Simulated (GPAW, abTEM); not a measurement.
# ZrS2 monolayer: independent atoms against a DFT potential

Question: image and diffraction simulations usually add up neutral spherical atoms. How large is the error for a ZrS2 monolayer, in scanning-probe images and phase-contrast images?

The sheet lies in the middle of a cell with vacuum above and below. All numbers are calculated.

### 1. Relax the structure

The density hangs on the geometry, so the atoms and the in-plane cell are relaxed first, with the symmetry held. The cutoff is set higher than for the density because stress converges slowly with plane waves.

Settings: GPAW 26.7.0, PBE, 750 eV, 7×7×1 k-points, Fermi–Dirac width 0.05 eV, BFGS to 0.02 eV/Å.

```text
cell
1.0
     3.680000000    0.000000000    0.000000000
    -1.840000000    3.186973486    0.000000000
     0.000000000   -0.000000000   12.100000000
Zr S
1 2
Direct
0.000000000 0.000000000 0.500000000
0.666666667 0.333333333 0.619834711
0.333333333 0.666666667 0.380165289
```

```console
$ OMP_NUM_THREADS=1 mpirun -n 4 gpaw python run.py > gpaw.log
```

```text
BFGS:    0      -20.321600        0.026433
BFGS:    1      -20.321619        0.022442
BFGS:    2      -20.321684        0.014547
cell  3.6806 3.6806 12.1000  90.00 90.00 120.00
volume 141.956 A^3, largest force 0.000 eV/A, largest stress 0.05 GPa
```

After 2 steps the area has changed by 0.0 % and the energy by 0.000 eV; the largest stress left is 0.05 GPa (averaged over the vacuum too). It took 18 s on 4 cores of Arm Neoverse V1 (shared host), peak memory 1 GiB.

Shortest distances after relaxation: S–Zr 2.571 Å, S–S 3.591 Å, Zr–Zr 3.681 Å.

### 2. The all-electron density

Fast electrons feel the potential of the nuclei and of all the electrons, so the PAW density is rebuilt with its core regions. Subtracting spherical free atoms from the same code cancels the cores and leaves the deformation density Δρ, the part due to bonding.

Settings: PBE, 600 eV, 8×8×1 k-points, Fermi–Dirac width 0.05 eV; primitive cell of 3 atoms.

```console
$ OMP_NUM_THREADS=1 mpirun -n 4 gpaw python run.py > gpaw.log
```

```text
|iter:   1|       0s |  -21.066195 | +0.43 |       |
|iter:   2|       1s |  -20.909387 | -1.22 | -1.02 |
|iter:   3|       1s |  -20.351549 | -0.94 | -1.07 |
...
|iter:   9|       4s |  -20.315073c| -6.47 | -4.46c|
|iter:  10|       5s |  -20.315073c| -7.39 | -5.04c|
|iter:  11|       5s |  -20.315073c| -7.92c| -5.51c|
```

```text
grid (42, 42, 140)  electrons 72.000  moved by bonding 0.784 e
deformation density beyond 0.5 A of the nuclei: max 0.123, min -0.118 e/A^3
atom        x       y       z   Voronoi charge  moment
Zr1    0.0000  0.0000  0.5000      0.408       0.00
S 2    0.6667  0.3333  0.6196     -0.204       0.00
S 3    0.3333  0.6667  0.3804     -0.204       0.00
mean inner potential of superposed free atoms 7.425 V
total magnetic moment 0.000 muB
```

Deformation density in a plane through the shortest contact of the Zr atom at the origin, in 0.01 e/Å³ (clipped at ±99); x from -1.6 to 4.2 Å, y from 2.4 down to -2.4 Å:

```text
  4  10   8   .   .   .  -1  -1  -1  -1  -1   0   0   0   0   0
 -1   5   7   2   3   5   2   0  -1  -1  -1  -1   0   0   0   0
 -2   2   5   9  12  10   3   0  -1  -1  -1  -1  -1   0   0   0
  1   0   0   4   8   5  -1  -2  -1   0  -1  -1   0   0   0   0
  5   0  -5  -3   7  -1  -7  -2   2   3   0   0   1   0   0   0
  9   4  -2  -7   .  -5  -3   2   8   7  -2   .   2   1   0  -1
 12   8   7   .   .   .   8   6  12   8   .   .   .   0  -1  -1
  9   4  -2  -6   .  -5  -3   2   8   6  -3   .   1   1   0  -1
  3  -1  -6  -4   6   0  -6  -1   3   6   8  11   8   3   0  -1
  0  -1  -1   3   8   6   1   0   1   3   8  11   7   1  -1  -1
 -1  -1   2   8  12  10   6   3  -1  -3   0   5  -1  -4  -2   1
 -1   0   1   4   4   2   5   6   1  -6  -5   7  -5  -6   1   6
 -1  -1   0  -3   .   .   5  11   6   4   .   .   .   5   6  12
```

Atoms in or within 0.15 Å of the plane: Zr (0.0, 0.0), S (2.6, 0.0) Å. Dots mark points within about 0.45 Å of a nucleus; large values next to them are atomic features.

S gains most (-0.20 e) and Zr loses most (+0.41 e), as electronegativity suggests. Such charges fall far short of formal ones, since overlapping free atoms already put density on their neighbours. Along the shortest contact from the Zr atom at the map's origin, Zr–S at 2.57 Å, Δρ is +0.10 e/Å³ at the midpoint and highest, +0.12, 1.55 Å from Zr (points within 0.5 Å of a nucleus left out): a bond charge, the mark of covalency, pulled towards S. Point values carry grid noise of about 0.01 e/Å³. The printed inner potential is divided by a volume that includes the vacuum. The run needed 11 iterations, 9.4 s.

### 3. The functional ladder

The same geometry is run with other functionals, to see whether the bonding signal is larger than the spread between approximations. Free atoms are LDA for LDA and PBE otherwise; meta-GGAs and hybrids keep PBE cores. Any other changed setting is in the row's label.

| run | q(S) (e) | moved (e) | time |
| --- | --- | --- | --- |
| PBE | -0.204 | 0.784 | 9.4 s |
| LDA | -0.194 | 0.744 | 8.6 s |
| r2SCAN | -0.238 | 0.866 | 67 s |

The charge moved by bonding spans 0.744 to 0.866 e. Times are from shared hosts.

### 4. Scanning probe: integrated centre of mass and ABF

The integrated centre-of-mass signal follows the projected potential of a thin sample, so it responds to any shift of charge; annular bright field is given beside it. The probe is focused on the sheet.

Settings: abTEM 1.0.9, 80 kV, 4×2×1 cells, grid 108×92, 12 slices, atoms at rest, semi-angle 25 mrad, ABF 12–25 mrad, Gaussian source blur σ = 0.35 Å; iCOM in arbitrary units. Columns, named by their atoms per repeat: Zr (0.00, 0.00), S (1.84, 1.06), void (0.61, 3.19) Å; 'void' is a point in the widest open channel.

| column | iCOM − void, atoms | bonded | change (%) | ABF, atoms (%) | bonded (%) |
| --- | --- | --- | --- | --- | --- |
| Zr | 0.0168 | 0.0174 | +3.6 | 72.23 | 72.19 |
| S | 0.0067 | 0.0065 | -3.0 | 73.55 | 73.55 |

Against the void, S changes by -3.0 % and Zr by +3.6 %. The order follows the charges (means per atom -0.20 and +0.41 e): this fits screening by gained electrons and unscreening by lost ones, though Voronoi charges are only a rough guide. At these points the largest ABF change is 0.035 % of the beam. Time: 6.4 s.

### 5. Phase-contrast images through focus

Defocus sets how strongly, and with which sign, the lens passes each spatial frequency; bonding changes the potential mostly at the lowest ones. Defocus counts from the exit plane, 5.3 Å below the sheet's middle.

Settings: abTEM 1.0.9, 80 kV, 3×2×1 cells, grid 141×160, 12 slices, atoms at rest, Cs 10 μm, focal spread 30 Å, aperture 35 mrad; positive defocus is underfocus. Intensity relative to vacuum, independent atoms / with bonding. Columns, named by their atoms per repeat: Zr (0.00, 0.00), S (1.84, 1.06), void (0.61, 3.19) Å; 'void' is a point in the widest open channel.

| defocus (Å) | Zr | S | void |
| --- | --- | --- | --- |
| -200 | 1.217 / 1.225 | 1.132 / 1.130 | 0.915 / 0.914 |
| -130 | 1.108 / 1.119 | 0.891 / 0.885 | 1.018 / 1.018 |
| 40 | 0.831 / 0.827 | 0.903 / 0.905 | 1.055 / 1.055 |
| 130 | 1.106 / 1.096 | 1.251 / 1.259 | 0.890 / 0.889 |
| 200 | 0.812 / 0.804 | 0.953 / 0.956 | 1.044 / 1.044 |

The largest change at any listed point, and its share of that image's contrast range (maximum minus minimum): 0.008 (3 %) at -200 Å, 0.011 (5 %) at -130 Å, 0.004 (2 %) at 40 Å, 0.010 (3 %) at 130 Å, 0.008 (3 %) at 200 Å.

### 6. Answer

Putting the DFT potential in place of independent atoms changes iCOM column contrast by -3.0 to +3.6 % and phase contrast by up to 5 % of its range. The shortest bond, Zr–S, has Δρ = +0.10 e/Å³ at its midpoint, a covalent bond charge. Limits: the bonding term is static and added to Lobato atoms; no inelastic scattering.

[Outputs are excerpts: Python notices, other lines and further rows are left out; steps that failed or that the build refused (PBEsol, TPSS) are not shown.]

[Logs are printed without paths, hosts, clocks, repeated set-up lines and the standing remarks that a program may print on its own settings, such as how far it seeks lower states.]
